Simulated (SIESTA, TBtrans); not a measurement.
# 7 layers of MgO(001) between Fe (100) leads (relaxed at zero bias, lead layers held): electron transport, part 4 of 5

A study of how the conductance of 7 layers of MgO(001) between Fe (100) leads (relaxed at zero bias, lead layers held) changes with the level of theory. The current runs along the third cell vector; the first and last atoms are layers of the leads.

SIESTA 5.4.2 and TBtrans 5.4.2; PBE, numerical atomic orbitals (DZP), PseudoDojo norm-conserving files converted to PSML; other levels are named step by step (the session's first sound run).

So far. Step 3 (The electrode): SIESTA lists orbital radii in bohr. The longest on the lead's atoms, 6.58 bohr, is 3.48 Å, so two such orbitals overlap up to 6.96 Å; the nearest atoms of layers two apart are 10.23 Å apart. The projectors of the pseudopotentials let the Hamiltonian reach a little farther than the overlap. Step 4 (The junction at zero bias, case PBE, DZP, periodic): This run is periodic; the leads' self-energies come in only at the next step.

### Step 5. T(E) at 0 V, case PBE, DZP, periodic

This step: PBE, numerical atomic orbitals (DZP), PseudoDojo norm-conserving files converted to PSML; Hamiltonian of the periodic cell between leads' self-energies (TBtrans 5.4.2).

T(E) comes from the Green function of the saved Hamiltonian with both leads attached, energy by energy.

Contents of TBT.fdf:

```
TS.Voltage 0 eV
TBT.HS DEV.TSHS
%block TBT.k
  18 0 0 0.0
  0 18 0 0.0
  0 0 1 0.0
%endblock TBT.k
%block TBT.Contour.line
  from -1.02 eV to 1.02 eV
  delta 0.04 eV
  method mid-rule
%endblock TBT.Contour.line
TBT.T.Bulk true
TBT.DOS.Gf true
TBT.T.Eig 0
TBT.Elecs.Eta 0.0001 eV
%include DEV.fdf
```

Run with:

```bash
$ OMP_NUM_THREADS=1 mpirun -n 4 tbtrans TBT.fdf > periodic.tbt0.out
```

The program printed:

```text
[set-up: chosen lines alone; mixer, timer, moment and ruler lines and repeats of a warning are left out throughout]
                           *  WELCOME TO TBtrans  *
reinit: Reading from file TBT.fdf
reinit: System Label: DEV
tbt: Number of transport k-points = 164
tbt: Electronic temperature (reference)             =  300.0000 K
tbt: No applied bias
tbt:           >> Electrodes <<
tbt: >> Left
tbt:   Chemical shift                               =    0.000000 eV
tbt:   Electronic temperature                       =  300.000000 K
tbt:   Electrode self-energy imaginary Eta          =  0.1000E-03 eV
tbt: >> Right
tbt:   Chemical shift                               =    0.000000 eV
tbt:   Electronic temperature                       =  300.000000 K
tbt:   Electrode self-energy imaginary Eta          =  0.1000E-03 eV
ts:              >> TBtrans contour <<
 Left principal cell is perfect!
 Right principal cell is perfect!
Region (19): [A]-device
  [ 7 -- 25 ]
  [ 1 -- 6 ]
  [ 26 -- 31 ]
  [ 22 -- 25 ]
Region (4): [TRI] device region
tbt: [memory] sum of electrode and sparse: 11.535 MB
tbt: Estimated file size of DEV.TBT_UP.nc: 15.326 MB
[...]
Currents (ensure entire Fermi function window):
Left -> Right, V [V] / I [A]:  0.00000     V /  0.00000     A
Left -> Right, V [V] / P [W]:  0.00000     V /  0.00000     W
[...]
tbt: Estimated file size of DEV.TBT_DN.nc: 15.326 MB
[...]
Currents (ensure entire Fermi function window):
Left -> Right, V [V] / I [A]:  0.00000     V /  0.00000     A
Left -> Right, V [V] / P [W]:  0.00000     V /  0.00000     W
```

Run time: 17 min. Hardware: 4 MPI ranks of Intel Xeon Platinum 8259CL at 2.50GHz (Skylake/Cascade Lake), shared host; peak memory 0.34 GiB.

This step gave:

```
transmission of spin up   : 2.85e-5
transmission of spin down : 2.37e-7
open channels, spin up    : 1.868
open channels, spin down  : 0.9433
conductance               : 1.71e-5 G₀
conductance per area      : 1.62e10 S/m²
```

Each spin. Transmission against energy, zero at the Fermi level:

| energy (eV) | up | down |
| --- | --- | --- |
| -1.000 | 1.3e-5 | 1.3e-7 |
| -0.920 | 1.7e-5 | 1.1e-7 |
| -0.800 | 2.1e-5 | 9.6e-8 |
| -0.720 | 2.1e-5 | 1.1e-7 |
| -0.600 | 2.2e-5 | 1.7e-7 |
| -0.520 | 2.3e-5 | 7.7e-8 |
| -0.440 | 2.3e-5 | 7.1e-8 |
| -0.320 | 2.4e-5 | 6.2e-8 |
| -0.240 | 2.5e-5 | 7.5e-8 |
| -0.160 | 2.6e-5 | 7.5e-8 |
| -0.040 | 2.8e-5 | 5.5e-8 |
| 0.000 | 2.9e-5 | 2.4e-7 |
| 0.040 | 2.9e-5 | 2.7e-5 |
| 0.160 | 3.2e-5 | 6.8e-8 |
| 0.240 | 3.4e-5 | 6.3e-8 |
| 0.320 | 3.6e-5 | 7.8e-8 |
| 0.440 | 4.0e-5 | 2.0e-7 |
| 0.520 | 4.4e-5 | 3.6e-7 |
| 0.600 | 4.8e-5 | 7.2e-7 |
| 0.720 | 5.5e-5 | 3.4e-6 |
| 0.800 | 6.2e-5 | 4.2e-6 |
| 0.920 | 7.4e-5 | 8.0e-6 |
| 1.000 | 8.5e-5 | 1.3e-5 |

At the mean Fermi level; k in fractions of b1, b2. Transmission by k, spin up, the first 40 of 164 rows:

| k1 | k2 | weight | t |
| --- | --- | --- | --- |
| -0.4444 | 0 | 0.006173 | 5.42e-9 |
| -0.3889 | 0 | 0.006173 | 7.74e-11 |
| -0.3333 | 0 | 0.006173 | 1.28e-8 |
| -0.2778 | 0 | 0.006173 | 2.54e-11 |
| -0.2222 | 0 | 0.006173 | 5.34e-9 |
| -0.1667 | 0 | 0.006173 | 5.47e-6 |
| -0.1111 | 0 | 0.006173 | 1.43e-4 |
| -0.05556 | 0 | 0.006173 | 9.88e-4 |
| 0 | 0 | 0.003086 | 0.001911 |
| 0.5 | 0 | 0.003086 | 6.73e-16 |
| -0.4444 | 0.05556 | 0.006173 | 1.08e-9 |
| -0.3889 | 0.05556 | 0.006173 | 3.72e-10 |
| -0.3333 | 0.05556 | 0.006173 | 2.29e-9 |
| -0.2778 | 0.05556 | 0.006173 | 4.46e-9 |
| -0.2222 | 0.05556 | 0.006173 | 1.94e-8 |
| -0.1667 | 0.05556 | 0.006173 | 3.76e-6 |
| -0.1111 | 0.05556 | 0.006173 | 7.81e-5 |
| -0.05556 | 0.05556 | 0.006173 | 5.13e-4 |
| 0 | 0.05556 | 0.006173 | 9.88e-4 |
| 0.05556 | 0.05556 | 0.006173 | 5.13e-4 |
| 0.1111 | 0.05556 | 0.006173 | 7.81e-5 |
| 0.1667 | 0.05556 | 0.006173 | 3.76e-6 |
| 0.2222 | 0.05556 | 0.006173 | 1.94e-8 |
| 0.2778 | 0.05556 | 0.006173 | 4.46e-9 |
| 0.3333 | 0.05556 | 0.006173 | 2.29e-9 |
| 0.3889 | 0.05556 | 0.006173 | 3.72e-10 |
| 0.4444 | 0.05556 | 0.006173 | 1.08e-9 |
| 0.5 | 0.05556 | 0.006173 | 7.60e-15 |
| -0.4444 | 0.1111 | 0.006173 | 9.34e-10 |
| -0.3889 | 0.1111 | 0.006173 | 1.94e-9 |
| -0.3333 | 0.1111 | 0.006173 | 2.51e-9 |
| -0.2778 | 0.1111 | 0.006173 | 1.64e-8 |
| -0.2222 | 0.1111 | 0.006173 | 2.60e-8 |
| -0.1667 | 0.1111 | 0.006173 | 1.48e-6 |
| -0.1111 | 0.1111 | 0.006173 | 1.48e-5 |
| -0.05556 | 0.1111 | 0.006173 | 7.81e-5 |
| 0 | 0.1111 | 0.006173 | 1.43e-4 |
| 0.05556 | 0.1111 | 0.006173 | 7.81e-5 |
| 0.1111 | 0.1111 | 0.006173 | 1.48e-5 |
| 0.1667 | 0.1111 | 0.006173 | 1.48e-6 |

Mulliken DOS an atom, spin up over height of the atomic layer and energy from the Fermi level.

log10 of the mean of each cell in states/eV. Values, 12 rows by 12 columns:
```
-0.8 -0.9 -1.6 -2.5 -3.7 -3.7 -3.7 -2.5 -1.6 -0.9 -0.8 -0.8
-0.8 -0.8 -1.6 -2.5 -3.7 -3.8 -3.7 -2.5 -1.6 -0.8 -0.8 -0.8
-0.8 -0.8 -1.6 -2.5 -3.7 -3.8 -3.7 -2.5 -1.6 -0.8 -0.8 -0.8
-0.8 -0.9 -1.6 -2.5 -3.8 -3.9 -3.8 -2.6 -1.6 -0.9 -0.8 -0.8
-0.8 -0.9 -1.7 -2.6 -3.8 -3.9 -3.8 -2.6 -1.7 -1.0 -0.9 -0.8
-0.7 -0.9 -1.7 -2.6 -3.8 -4.0 -3.8 -2.6 -1.7 -1.0 -0.8 -0.6
-0.4 -0.8 -1.7 -2.6 -3.8 -4.0 -3.8 -2.6 -1.7 -0.9 -0.5 -0.3
-0.2 -0.7 -1.6 -2.6 -3.7 -4.1 -3.7 -2.6 -1.7 -0.7 -0.3 -0.1
-0.1 -0.6 -1.7 -2.6 -3.7 -4.1 -3.7 -2.6 -1.7 -0.6 -0.1  0.0
-0.1 -0.5 -1.7 -2.5 -3.7 -4.1 -3.6 -2.5 -1.7 -0.5  0.0  0.0
 0.0 -0.4 -1.7 -2.5 -3.6 -4.2 -3.6 -2.5 -1.6 -0.4  0.0  0.0
 0.1 -0.3 -1.7 -2.5 -3.7 -4.2 -3.5 -2.4 -1.6 -0.3  0.1  0.0
```
Columns: height of the atomic layer (Å) from 9.32 to 30.9 (not evenly spaced); rows upwards: energy from the Fermi level (eV) from -1 to 1.

At the mean Fermi level; k in fractions of b1, b2. Transmission by k, spin down, the first 40 of 164 rows:

| k1 | k2 | weight | t |
| --- | --- | --- | --- |
| -0.4444 | 0 | 0.006173 | 4.79e-9 |
| -0.3889 | 0 | 0.006173 | 1.35e-8 |
| -0.3333 | 0 | 0.006173 | 2.55e-13 |
| -0.2778 | 0 | 0.006173 | 7.00e-11 |
| -0.2222 | 0 | 0.006173 | 2.51e-12 |
| -0.1667 | 0 | 0.006173 | 2.52e-12 |
| -0.1111 | 0 | 0.006173 | 1.95e-10 |
| -0.05556 | 0 | 0.006173 | 4.96e-10 |
| 0 | 0 | 0.003086 | 1.98e-9 |
| 0.5 | 0 | 0.003086 | 3.06e-9 |
| -0.4444 | 0.05556 | 0.006173 | 6.07e-9 |
| -0.3889 | 0.05556 | 0.006173 | 3.32e-8 |
| -0.3333 | 0.05556 | 0.006173 | 2.22e-6 |
| -0.2778 | 0.05556 | 0.006173 | 4.27e-6 |
| -0.2222 | 0.05556 | 0.006173 | 3.52e-7 |
| -0.1667 | 0.05556 | 0.006173 | 5.13e-8 |
| -0.1111 | 0.05556 | 0.006173 | 1.31e-8 |
| -0.05556 | 0.05556 | 0.006173 | 1.42e-7 |
| 0 | 0.05556 | 0.006173 | 4.96e-10 |
| 0.05556 | 0.05556 | 0.006173 | 1.42e-7 |
| 0.1111 | 0.05556 | 0.006173 | 1.31e-8 |
| 0.1667 | 0.05556 | 0.006173 | 5.13e-8 |
| 0.2222 | 0.05556 | 0.006173 | 3.52e-7 |
| 0.2778 | 0.05556 | 0.006173 | 4.27e-6 |
| 0.3333 | 0.05556 | 0.006173 | 2.22e-6 |
| 0.3889 | 0.05556 | 0.006173 | 3.32e-8 |
| 0.4444 | 0.05556 | 0.006173 | 6.07e-9 |
| 0.5 | 0.05556 | 0.006173 | 3.20e-9 |
| -0.4444 | 0.1111 | 0.006173 | 1.38e-9 |
| -0.3889 | 0.1111 | 0.006173 | 3.20e-8 |
| -0.3333 | 0.1111 | 0.006173 | 1.23e-6 |
| -0.2778 | 0.1111 | 0.006173 | 2.19e-7 |
| -0.2222 | 0.1111 | 0.006173 | 3.46e-8 |
| -0.1667 | 0.1111 | 0.006173 | 2.12e-8 |
| -0.1111 | 0.1111 | 0.006173 | 7.38e-10 |
| -0.05556 | 0.1111 | 0.006173 | 1.31e-8 |
| 0 | 0.1111 | 0.006173 | 1.95e-10 |
| 0.05556 | 0.1111 | 0.006173 | 1.31e-8 |
| 0.1111 | 0.1111 | 0.006173 | 7.38e-10 |
| 0.1667 | 0.1111 | 0.006173 | 2.12e-8 |

Mulliken DOS an atom, spin down over height of the atomic layer and energy from the Fermi level.

log10 of the mean of each cell in states/eV; the least values stand at a floor. Values, 12 rows by 12 columns:
```
-0.6 -0.5 -2.2 -2.8 -4.3 -4.0 -4.3 -2.8 -2.2 -0.5 -0.6 -0.4
-0.9 -0.5 -2.4 -3.1 -4.3 -4.3 -4.3 -3.0 -2.3 -0.5 -0.9 -0.5
-1.2 -0.5 -2.4 -3.3 -4.3 -4.3 -3.8 -2.6 -1.6  0.1 -1.0 -0.5
-1.3 -0.5 -2.4 -3.5 -4.3 -4.3 -4.3 -3.3 -2.0 -0.4 -1.2 -0.5
 0.0  1.0 -0.5 -2.1 -3.2 -4.2 -4.3 -3.6 -2.5 -0.4 -1.1 -0.6
-0.4  0.2 -1.5 -2.8 -4.0 -4.2 -4.0 -3.1 -1.6  0.3 -0.3 -0.4
-0.5 -0.3 -2.1 -3.6 -4.3 -4.3 -4.3 -3.6 -2.2 -0.3 -0.4 -0.3
-0.3 -0.3 -2.0 -3.3 -4.3 -4.3 -4.3 -3.3 -2.0 -0.3 -0.3 -0.2
-0.1 -0.2 -1.8 -3.1 -4.3 -4.3 -4.3 -3.2 -1.8 -0.2 -0.2 -0.1
-0.1 -0.1 -1.6 -3.0 -4.0 -4.3 -4.0 -3.0 -1.6 -0.1  0.0  0.0
 0.0 -0.1 -1.6 -3.1 -4.0 -4.3 -4.0 -3.1 -1.6 -0.1  0.0  0.1
 0.0 -0.2 -1.8 -3.5 -4.1 -4.3 -4.1 -3.5 -1.8 -0.2  0.0  0.0
```
Columns: height of the atomic layer (Å) from 9.32 to 30.9 (not evenly spaced); rows upwards: energy from the Fermi level (eV) from -1 to 1.

Each spin. Open channels of the lead against energy, zero at the Fermi level:

| energy (eV) | up | down |
| --- | --- | --- |
| -1.000 | 2.57 | 2.35 |
| -0.960 | 2.84 | 2.29 |
| -0.880 | 2.70 | 2.24 |
| -0.840 | 2.55 | 2.24 |
| -0.800 | 2.58 | 2.30 |
| -0.720 | 2.35 | 2.31 |
| -0.680 | 2.32 | 2.59 |
| -0.640 | 2.32 | 2.61 |
| -0.560 | 2.40 | 2.58 |
| -0.520 | 2.27 | 2.54 |
| -0.440 | 2.23 | 2.45 |
| -0.400 | 2.25 | 2.30 |
| -0.360 | 2.21 | 2.21 |
| -0.280 | 2.19 | 1.90 |
| -0.240 | 2.20 | 1.82 |
| -0.200 | 2.18 | 1.72 |
| -0.120 | 2.11 | 1.51 |
| -0.080 | 2.03 | 1.19 |
| -0.040 | 1.93 | 1.04 |
| 0.000 | 1.87 | 0.943 |
| 0.040 | 1.73 | 0.891 |
| 0.080 | 1.54 | 0.857 |
| 0.120 | 1.38 | 0.845 |
| 0.200 | 1.13 | 0.832 |
| 0.240 | 1.09 | 0.771 |
| 0.280 | 0.972 | 0.746 |
| 0.360 | 0.978 | 0.697 |
| 0.400 | 1.00 | 0.709 |
| 0.440 | 1.00 | 0.759 |
| 0.520 | 1.07 | 0.802 |
| 0.560 | 1.10 | 0.863 |
| 0.640 | 1.10 | 0.814 |
| 0.680 | 1.10 | 0.888 |
| 0.720 | 1.10 | 1.01 |
| 0.800 | 1.11 | 1.07 |
| 0.840 | 1.13 | 1.13 |
| 0.880 | 1.13 | 1.16 |
| 0.960 | 1.16 | 1.36 |
| 1.000 | 1.16 | 1.56 |

Each spin; device region. Table of density of states by energy, zero at the Fermi level; read off at these points; values in states/eV:

| energy (eV) | up | down |
| --- | --- | --- |
| -1.000 | 5.11 | 4.30 |
| -0.920 | 4.67 | 4.47 |
| -0.880 | 4.35 | 4.63 |
| -0.800 | 4.02 | 4.25 |
| -0.720 | 3.72 | 4.62 |
| -0.680 | 4.38 | 4.95 |
| -0.640 | 3.55 | 4.64 |
| -0.600 | 3.43 | 4.78 |
| -0.520 | 3.05 | 4.03 |
| -0.440 | 2.97 | 3.56 |
| -0.360 | 3.16 | 3.66 |
| -0.320 | 2.81 | 2.88 |
| -0.240 | 2.23 | 2.54 |
| -0.160 | 1.94 | 2.72 |
| -0.120 | 1.74 | 2.40 |
| -0.040 | 1.41 | 1.70 |
| 0.000 | 1.22 | 1.96 |
| 0.040 | 1.05 | 5.11 |
| 0.120 | 0.803 | 11.6 |
| 0.160 | 0.753 | 1.51 |
| 0.240 | 0.742 | 1.28 |
| 0.320 | 0.758 | 0.963 |
| 0.360 | 0.750 | 0.920 |
| 0.440 | 0.784 | 0.965 |
| 0.520 | 0.832 | 1.05 |
| 0.600 | 0.890 | 5.69 |
| 0.640 | 0.900 | 0.938 |
| 0.720 | 0.930 | 1.10 |
| 0.800 | 0.871 | 1.24 |
| 0.880 | 0.937 | 1.43 |
| 0.920 | 0.877 | 1.47 |
| 1.000 | 0.790 | 2.05 |

The conductance is 1.7e-5 G0. That is a thermal mean; T at the Fermi level itself gives 1.4e-5 G0, and T(E) is not smooth near it. By hand: With G0 = 2e²/h = 77.48 µS, G = 1.7e-5 × 77.48 µS = 0.00133 µS, a resistance of 753 MΩ a cell. Per area that is a resistance of 61.9 Ω µm². The largest transmission for spin up lies at normal incidence, 0.0019. The largest transmission for spin down lies at k = (-0.06, 0.28), 4.3e-6.

### Step 6. The junction at zero bias, case basis SZP

This step: PBE, numerical atomic orbitals (SZP), PseudoDojo norm-conserving files converted to PSML; periodic run of the junction (SIESTA 5.4.2).

Changed here: basis SZP. A smaller basis is cheaper as a rule and a larger one more complete; the conductance shows what that is worth. The electrode was run again at this level first.

Contents of DEV.fdf:

```
SystemLabel DEV
NumberOfAtoms 31
NumberOfSpecies 3
%block ChemicalSpeciesLabel
  1 26 Fe
  2 8 O
  3 12 Mg
%endblock ChemicalSpeciesLabel
LatticeConstant 1.0 Ang
%block LatticeVectors
  2.866000 0.000000 0.000000
  0.000000 2.866000 0.000000
  0.000000 0.000000 40.248000
%endblock LatticeVectors
AtomicCoordinatesFormat Ang
%block AtomicCoordinatesAndAtomicSpecies
  0.000000 0.000000 0.716500 1
  1.433000 1.433000 2.149500 1
  0.000000 0.000000 3.582500 1
  1.433000 1.433000 5.015500 1
  0.000000 0.000000 6.448500 1
  1.433000 1.433000 7.881500 1
  -0.000000 0.000000 9.318573 1
  1.433000 1.433000 10.662402 1
  1.433000 1.433000 12.901651 2
  -0.000000 -0.000000 12.851139 3
  0.000000 -0.000000 15.068762 2
  1.433000 1.433000 15.078709 3
  1.433000 1.433000 17.239600 2
  -0.000000 -0.000000 17.230740 3
  0.000000 0.000000 19.409883 2
  1.433000 1.433000 19.410969 3
  1.433000 1.433000 21.575730 2
  0.000000 -0.000000 21.575697 3
  -0.000000 -0.000000 23.742721 2
  1.433000 1.433000 23.728250 3
  1.433000 1.433000 25.908983 2
  0.000000 0.000000 25.947705 3
  1.433000 1.433000 28.154293 1
  0.000000 -0.000000 29.496501 1
  1.433000 1.433000 30.943252 1
  0.000000 0.000000 32.366500 1
  1.433000 1.433000 33.799500 1
  0.000000 0.000000 35.232500 1
  1.433000 1.433000 36.665500 1
  0.000000 0.000000 38.098500 1
  1.433000 1.433000 39.531500 1
%endblock AtomicCoordinatesAndAtomicSpecies
%block DM.InitSpin
  1 2.60
  2 2.60
  3 2.60
  4 2.60
  5 2.60
  6 2.60
  7 2.60
  8 2.60
  23 2.60
  24 2.60
  25 2.60
  26 2.60
  27 2.60
  28 2.60
  29 2.60
  30 2.60
  31 2.60
%endblock DM.InitSpin
XC.Functional GGA
XC.Authors PBE
PAO.BasisSize SZP
PAO.EnergyShift 0.01 Ry
PAO.SplitNorm 0.15
Mesh.Cutoff 300 Ry
ElectronicTemperature 300 K
Spin polarized
MaxSCFIterations 200
SCF.MustConverge true
SCF.DM.Tolerance 0.0001
SCF.H.Tolerance 0.001 eV
SCF.Mixer.Method Pulay
SCF.Mixer.Weight 0.05
SCF.Mixer.History 10
WriteMullikenPop 1
%block kgrid.MonkhorstPack
  10 0 0 0.0
  0 10 0 0.0
  0 0 2 0.0
%endblock kgrid.MonkhorstPack
%block TS.Elecs
  Left
  Right
%endblock TS.Elecs
%block TS.Elec.Left
  HS ELEC.TSHS
  DM-init bulk
  chemical-potential Left
  semi-inf-direction -A3
  electrode-position 1
  bulk true
  Eta 0.0001 eV
  Out-of-core false
  tbt.Out-of-core false
%endblock TS.Elec.Left
%block TS.Elec.Right
  HS ELEC.TSHS
  DM-init bulk
  chemical-potential Right
  semi-inf-direction +A3
  electrode-position end -1
  bulk true
  Eta 0.0001 eV
  Out-of-core false
  tbt.Out-of-core false
%endblock TS.Elec.Right
%block TS.ChemPots
  Left
  Right
%endblock TS.ChemPots
%block TS.ChemPot.Left
  mu V/2
  contour.eq
    begin
      C-Left
      T-Left
    end
%endblock TS.ChemPot.Left
%block TS.Contour.C-Left
  part circle
  from -110.0 eV + V/2 to -10 kT + V/2
  points 40
  method g-legendre
%endblock TS.Contour.C-Left
%block TS.Contour.T-Left
  part tail
  from prev to inf
  points 10
  method g-fermi
%endblock TS.Contour.T-Left
%block TS.ChemPot.Right
  mu -V/2
  contour.eq
    begin
      C-Right
      T-Right
    end
%endblock TS.ChemPot.Right
%block TS.Contour.C-Right
  part circle
  from -110.0 eV - V/2 to -10 kT - V/2
  points 40
  method g-legendre
%endblock TS.Contour.C-Right
%block TS.Contour.T-Right
  part tail
  from prev to inf
  points 10
  method g-fermi
%endblock TS.Contour.T-Right
TS.Elecs.Neglect.Principal true
TS.Contours.Eq.Pole 2.5 eV
%block TS.Contours.nEq
  neq
%endblock TS.Contours.nEq
%block TS.Contour.nEq.neq
  part line
  from -|V|/2 - 5 kT to |V|/2 + 5 kT
  delta 0.02 eV
  method mid-rule
%endblock TS.Contour.nEq.neq
Diag.ParallelOverK true
SaveElectrostaticPotential true
DM.UseSaveDM true
SolutionMethod diagon
TS.HS.Save true
```

Run with:

```bash
$ OMP_NUM_THREADS=1 mpirun -n 4 siesta DEV.fdf > szp.scf0.out
```

The program printed:

```text
[...]
initatomlists: Number of atoms, orbitals, and projectors:     31   340   453
siesta: k-grid: Number of k-points = 116
Attempting to read DM from file... Failed...
InitMesh: MESH = 30 x 30 x 432 = 388800
[...]
iscf     Eharris(eV)        E_KS(eV)     FreeEng(eV)     dDmax    Ef(eV) dHmax(eV)
[...]
scf:   63   -72425.168397   -72425.168403   -72425.208838  0.000027 -3.716195  0.001482
   scf:   64   -72425.168393   -72425.168398   -72425.208838  0.000019 -3.716201  0.001220
   scf:   65   -72425.168391   -72425.168395   -72425.208838  0.000014 -3.716191  0.001003
   scf:   66   -72425.168396   -72425.168395   -72425.208838  0.000019 -3.716191  0.000807
[...]
SCF Convergence by DM+H criterion
max |DM_out - DM_in|         :     0.0000189909
max |H_out - H_in|      (eV) :     0.0008068204
SCF cycle converged after 66 iterations
siesta:         Total =  -72425.168395
siesta:         Fermi =      -3.716191
Job completed
```

The job ended after 20 min (4 MPI ranks; peak memory 1.1 GiB).

Numbers from this step:

```
free energy  : -72425.2088 eV
Fermi energy : -3.716 eV
orbitals     : 340
```

Mulliken moment by element, in μB:

| element | atoms | mean | spread (r.m.s.) | least | largest |
| --- | --- | --- | --- | --- | --- |
| Fe | 17 | 2.37 | 0.29 | 2.16 | 3.12 |
| O | 7 | 0.01 | 0.02 | 0.00 | 0.04 |
| Mg | 7 | -0.02 | 0.04 | -0.08 | 0.01 |

The atoms farthest from the mean of their element:

| atom | x, y, z (Å) | Mulliken moment (μB) |
| --- | --- | --- |
| Fe23 | 1.43, 1.43, 28.15 | 3.12 |
| Fe8 | 1.43, 1.43, 10.66 | 3.12 |
| Fe31 | 1.43, 1.43, 39.53 | 2.16 |
| Fe1 | 0.00, 0.00, 0.72 | 2.19 |
| Fe30 | 0.00, 0.00, 38.10 | 2.19 |
| Fe29 | 1.43, 1.43, 36.67 | 2.20 |
| Fe2 | 1.43, 1.43, 2.15 | 2.20 |
| Fe3 | 0.00, 0.00, 3.58 | 2.22 |

The largest force on an atom between the electrode layers is 0.48 eV/Å.

(Part 4 of 5 ends here.)

[Logs are printed without paths, hosts, clocks, repeated set-up lines and the standing remarks that a program may print on its own settings, such as how far it seeks lower states.]

[Hosts, paths, dates, database ids (printed as entryN), source tags and the programs' standing remarks are cut or masked in the printed files.]

[The hand estimate by Mott's formula is printed only where it lies within 25 % of the full integral.]
